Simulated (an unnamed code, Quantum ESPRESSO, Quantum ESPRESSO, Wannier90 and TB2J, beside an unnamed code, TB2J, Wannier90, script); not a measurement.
**TB2J couplings of free-standing square Co monolayer, spacing 3.0 A against the force theorem without a model**

How far can couplings from a Wannier model of free-standing square Co monolayer, spacing 3.0 A be trusted?

Calculated with Quantum ESPRESSO, Wannier90 and TB2J, beside the unnamed code; PBE, plane waves, collinear spins.

This account leaves out most program logs.

In doubt: couplings from runs with rigid moments are approximate, which would bear on exchange couplings and what follows from them.

### Step 1. The starting structure

The cell holds 1 atom: 1 Co. Cell: a = 3.000 Å, b = 3.000 Å, c = 14.000 Å, α = 90.0°, β = 90.0°, γ = 90.0°. model lattice. Vacuum lies along c.

 

### Step 2. Collinear state

Isotropic couplings come from the two spin channels of a collinear state, so this run has no spin–orbit coupling. It also sets the energy scale for the windows.

Starting order: parallel moments.

scf.in reads:

```
&control
  calculation = 'scf', prefix = 'w', outdir = './tmp', pseudo_dir = './pseudo'
/
&system
  ibrav = 0, nat = 1, ntyp = 1
  ecutwfc = 82
  occupations = 'smearing', smearing = 'fd', degauss = 0.003675
  nbnd = 16
  nspin = 2
  starting_magnetization(1) = 0.176
/
&electrons
  conv_thr = 1e-09, mixing_beta = 0.4, mixing_mode = 'plain', electron_maxstep = 100
/
CELL_PARAMETERS angstrom
 3.00000000 0.00000000 0.00000000
 0.00000000 3.00000000 0.00000000
 0.00000000 0.00000000 14.00000000
ATOMIC_SPECIES
 Co 1.0 Co.upf
ATOMIC_POSITIONS crystal
 Co 0.00000000 0.00000000 0.50000000
K_POINTS automatic
 7 7 1 0 0 0
```

Run with:

```
> OMP_NUM_THREADS=1 mpirun -n 2 pw.x -nk 2 -in scf.in > scf.out
```

Read from the output:

```
Fermi energy           : -2.270 eV
magnetization          : 2.07 μB
absolute magnetization : 2.25 μB
```

Spin moment in the sphere by atom:

| atom | spin moment in the sphere (μB) |
| --- | --- |
| Co1 | 2.14 |

The run ends ferromagnetic, in the typed pattern.

### Step 3. Non-self-consistent run

This interface needs every point of a uniform mesh, without symmetry, and many empty states for the outer window.

nscf.in reads:

```
&control
  calculation = 'nscf', prefix = 'w', outdir = './tmp', pseudo_dir = './pseudo', verbosity = 'low'
/
&system
  ibrav = 0, nat = 1, ntyp = 1
  ecutwfc = 82
  occupations = 'smearing', smearing = 'fd', degauss = 0.003675
  nbnd = 45
  nspin = 2
  starting_magnetization(1) = 0.176
  nosym = .true., noinv = .true.
/
&electrons
  conv_thr = 1e-09, mixing_beta = 0.4, mixing_mode = 'plain', electron_maxstep = 100, diago_full_acc = .true.
/
CELL_PARAMETERS angstrom
 3.00000000 0.00000000 0.00000000
 0.00000000 3.00000000 0.00000000
 0.00000000 0.00000000 14.00000000
ATOMIC_SPECIES
 Co 1.0 Co.upf
ATOMIC_POSITIONS crystal
 Co 0.00000000 0.00000000 0.50000000
K_POINTS crystal
25
 0.0000000000 0.0000000000 0.0000000000 0.04000000
 0.0000000000 0.2000000000 0.0000000000 0.04000000
 0.0000000000 0.4000000000 0.0000000000 0.04000000
 ... (the rest of the uniform mesh)
```

Run with:

```
> OMP_NUM_THREADS=1 mpirun -n 2 pw.x -nk 2 -in nscf.in > nscf.out
```

### Step 4. The interface to Wannier90, spin up

Overlaps and projections are written for Wannier90; the same call with spin_component = 'down' serves the other channel.

pw2wan.in reads:

```
&inputpp
  outdir = './tmp', prefix = 'w', seedname = 'w_up'
  write_mmn = .true., write_amn = .true., spin_component = 'up'
/
```

Run with:

```
> OMP_NUM_THREADS=1 mpirun -n 2 pw2wannier90.x -in pw2wan.in > pw2wannier90_up.out
```

### Step 5. A changed input

This run tests a mistake that is easy to make.

w_up.win reads:

```
num_wann = 8
num_bands = 41
exclude_bands = 1-4
dis_win_max = 23.34
dis_froz_max = 0.73
dis_num_iter = 200
dis_conv_tol = 1e-7
dis_mix_ratio = 0.8
num_iter = 0
conv_tol = 1e-6
conv_window = 4
num_print_cycles = 50
guiding_centres = true
write_hr = true
write_xyz = true
begin projections
f=0.000000,0.000000,0.500000:s;p;d
end projections
begin unit_cell_cart
ang
 3.00000000 0.00000000 0.00000000
 0.00000000 3.00000000 0.00000000
 0.00000000 0.00000000 14.00000000
end unit_cell_cart
begin atoms_frac
Co 0.00000000 0.00000000 0.50000000
end atoms_frac
mp_grid = 5 5 1
begin kpoints
 0.0000000000 0.0000000000 0.0000000000
 0.0000000000 0.2000000000 0.0000000000
 0.0000000000 0.4000000000 0.0000000000
 ... (the rest of the uniform mesh)
end kpoints
```

Run with:

```
> OMP_NUM_THREADS=1 wannier90.x w_up > wannier90_bad.out
```

The run ended with an error.

The program's message: “w_up.amn has too many projections to be used without selecting a subset”

The fault put into the input: num_wann against the projections.

The number of functions must equal the number of projections that were written, unless a subset of them is selected.

### Step 6. Wannier90, spin up

The subspace is chosen for smoothness across the zone with the frozen states kept; with no localisation steps the functions are the projections of the trial orbitals on that subspace.

Edit w_up.win of step 5 so:

```diff
@@ -1,2 +1,2 @@
-num_wann = 8
+num_wann = 9
 num_bands = 41
```

Run with:

```
> OMP_NUM_THREADS=1 mpirun -n 2 wannier90.x w_up > wannier90_up.out
```

This step gave:

| Quantity | Value |
| --- | --- |
| gauge-invariant spread | 7.758 Å² |
| diagonal spread | 0 Å² |
| off-diagonal spread | 4.625 Å² |
| total spread | 12.38 Å² |

Interpolated by postw90 (geninterp) along a path through the zone, the model misses the run's bands near the Fermi energy by 38 meV r.m.s. (92 meV at most).

### Step 7. Wannier90, spin down

w_dn.win is the same file as w_up.win; the overlaps are those of the other spin channel.

Run with:

```
> OMP_NUM_THREADS=1 mpirun -n 2 wannier90.x w_dn > wannier90_dn.out
```

Read from the output:

* gauge-invariant spread: 7.718 Å²
* diagonal spread: 0 Å²
* off-diagonal spread: 4.943 Å²
* total spread: 12.66 Å²

Interpolated by postw90 (geninterp) along a path through the zone, the model misses the run's bands near the Fermi energy by 11 meV r.m.s. (86 meV at most).

### Step 8. Couplings by TB2J, mesh 5×5×1

TB2J builds Green's functions from the two spin models and rotates the on-site exchange splitting of each magnetic atom.

Run with:

```
> OMP_NUM_THREADS=1 wann2J.py --posfile POSCAR --efermi -2.2699 --kmesh 5 5 1 --elements Co --prefix_up w_up --prefix_down w_dn --emin -4.9 --nz 60 --rcut 8 --np 1 --output_path TB2J_results > tb2j.out
```

exchange.out, its first lines:

```text
==========================================================================================
Information:
Exchange parameters generated by TB2J 0.9.22
 Input from collinear Wannier90 data.
 Tight binding data from ./.
 Prefix of wannier function files:w_up and w_dn.
Warning: Please check if the noise level of Wannier function Hamiltonian to make sure it is much smaller than the exchange values.

Wannier90 WS interpolation: global ndegen Wigner-Seitz weights (scheme 1).

==========================================================================================
Cell (Angstrom):
3.00000000  0.00000000  0.00000000
0.00000000  3.00000000  0.00000000
0.00000000  0.00000000  14.00000000

==========================================================================================
Atoms:
(Note: charge and magmoms only count the wannier functions.)
Atom number        x             y             z       w_charge  w_magmom
Co1             0.00000000    0.00000000    7.00000000    8.8937    2.1546
Total                                                     8.8937    2.1546

==========================================================================================
Orbitals used in decomposition:
The name of the orbitals for the decomposition:
Co1 : ['orb_1', 'orb_2', 'orb_3', 'orb_4', 'orb_5', 'orb_6', 'orb_7', 'orb_8', 'orb_9']

==========================================================================================
Exchange:
    i      j          R        J_iso(meV)          vector          distance(A)
----------------------------------------------------------------------------------------
   Co1   Co1   ( -1,   0,   0) 16.4100   (-3.000,  0.000,  0.000)  3.000
J_iso: 16.4100
Combined J tensor (meV) [J = Jiso*I + DMI_antisymmetric + Jani_symmetric]:
[[16.41  0.    0.  ]
 [ 0.   16.41  0.  ]
 [ 0.    0.   16.41]]
----------------------------------------------------------------------------------------
   Co1   Co1   (  0,  -1,   0) 16.4102   ( 0.000, -3.000,  0.000)  3.000
J_iso: 16.4102
Combined J tensor (meV) [J = Jiso*I + DMI_antisymmetric + Jani_symmetric]:
[[16.41  0.    0.  ]
 [ 0.   16.41  0.  ]
 [ 0.    0.   16.41]]
----------------------------------------------------------------------------------------
   Co1   Co1   (  0,   1,   0) 16.4102   ( 0.000,  3.000,  0.000)  3.000
J_iso: 16.4102
Combined J tensor (meV) [J = Jiso*I + DMI_antisymmetric + Jani_symmetric]:
[[16.41  0.    0.  ]
 [ 0.   16.41  0.  ]
 [ 0.    0.   16.41]]
----------------------------------------------------------------------------------------
   Co1   Co1   (  1,   0,   0) 16.4100   ( 3.000,  0.000,  0.000)  3.000
J_iso: 16.4100
Combined J tensor (meV) [J = Jiso*I + DMI_antisymmetric + Jani_symmetric]:
[[16.41  0.    0.  ]
 [ 0.   16.41  0.  ]
 [ 0.    0.   16.41]]
----------------------------------------------------------------------------------------
```

### Step 9. Couplings by TB2J, mesh 7×7×1

A finer mesh tests the convergence of the sums.

Run with:

```
> OMP_NUM_THREADS=1 wann2J.py --posfile POSCAR --efermi -2.2699 --kmesh 7 7 1 --elements Co --prefix_up w_up --prefix_down w_dn --emin -4.9 --nz 60 --rcut 8 --np 1 --output_path TB2J_results > tb2j.out
```

From the coarser to the finer mesh the mean of the nearest shell goes from 16.4 to 14.1 meV, so these sums are not converged.

### Step 10. The force theorem without a model

The same theorem can be summed over the plane-wave states with the whole exchange field, which needs no model and serves as the reference.

input.yaml reads:

```yaml
crystal:
  lattice:
    - [3.0, 0.0, 0.0]
    - [0.0, 3.0, 0.0]
    - [0.0, 0.0, 14.0]
  atoms:
    - { symbol: Co, position: [0.0, 0.0, 0.5], spin: 2.0 }
magnetization:
  spin_polarized: true
kpoints:
  mp_grid: { grid: [7, 7, 1] }
scf:
  occupations: { method: fermi_dirac, width: 0.1 }
  max_iter: 120
hamiltonian:
  xc: pbe
output:
  eigenstates:
    nscf_kmesh: { grid: [9, 9, 1] }
    top_band: c25
    exchange_couplings: { magnetic: [{ species: Co }], moments: rigid }
```

Run with:

```
> dft run input.yaml --threads 2 --pin off --max-ram 5120MiB --backend cpu --events-out ev --progress --plain --runs-dir out
```

It took 12 s on 2 threads; peak memory 0.4 GiB.

Both sets by shell (meV; means, or a range where the pairs of a shell differ clearly):

| pair | distance (Å) | pairs | TB2J | without a model |
| --- | --- | --- | --- | --- |
| Co-Co | 3.000 | 4 | 14.1 | 11.0 |
| Co-Co | 4.243 | 4 | 0.900 | 2.63 |
| Co-Co | 6.000 | 4 | -1.05 | -1.75 |

### Step 11. Results

| Property | Result |
| --- | --- |
| J of Co-Co at 3.000 Å, TB2J (E = −Σ J e·e, ordered pairs) | 14.1 meV |
| J of Co-Co at 3.000 Å, without a model | 11.0 meV |
| r.m.s. difference over the listed pairs | 31 % of the reference |

In words: For the strongest shell of the reference, Co-Co at 3.000 Å, TB2J gives 14.1 meV and the sum without a model 11.0 meV; over all listed pairs the two differ by 31 % of the reference (r.m.s.). The TB2J set misses by more than a quarter, so it isn't confirmed. TB2J takes the on-site part of the exchange splitting and leaves out spin-dependent hoppings, so its couplings hang on the Wannier functions; known faults of TB2J with misplaced Wannier centres can add to a miss. The reference is free of that choice, but its convergence in the mesh wasn't tested. Potentials (norm-conserving and PAW), meshes and smearings (0.05 and 0.1 eV) differ too, and the largest site moments are 2.14 and 2.14 μB. Both rotate rigid moments at a frozen potential, which can miss size and sign. The typed state was kept; it was not shown to be the lowest, and a real sample may order otherwise.

[Logs and program files are shortened in this print: banners, set-up blocks, solver, clock and traceback lines can be left out without a mark of their own.]

[Logs are printed without paths, hosts, clocks, repeated set-up lines and the standing remarks that a program may print on its own settings, such as how far it seeks lower states.]

[Hosts, paths, dates, database ids (printed as entryN), source tags and the programs' standing remarks are cut or masked in the printed files.]

[Where a cell is said to come from a database of computed structures, the database is the Materials Project.]

[Lattice constants of own cells that a recipe calls measured were typed without a cited source.]

[This study's Quantum ESPRESSO runs used version 7.5.]
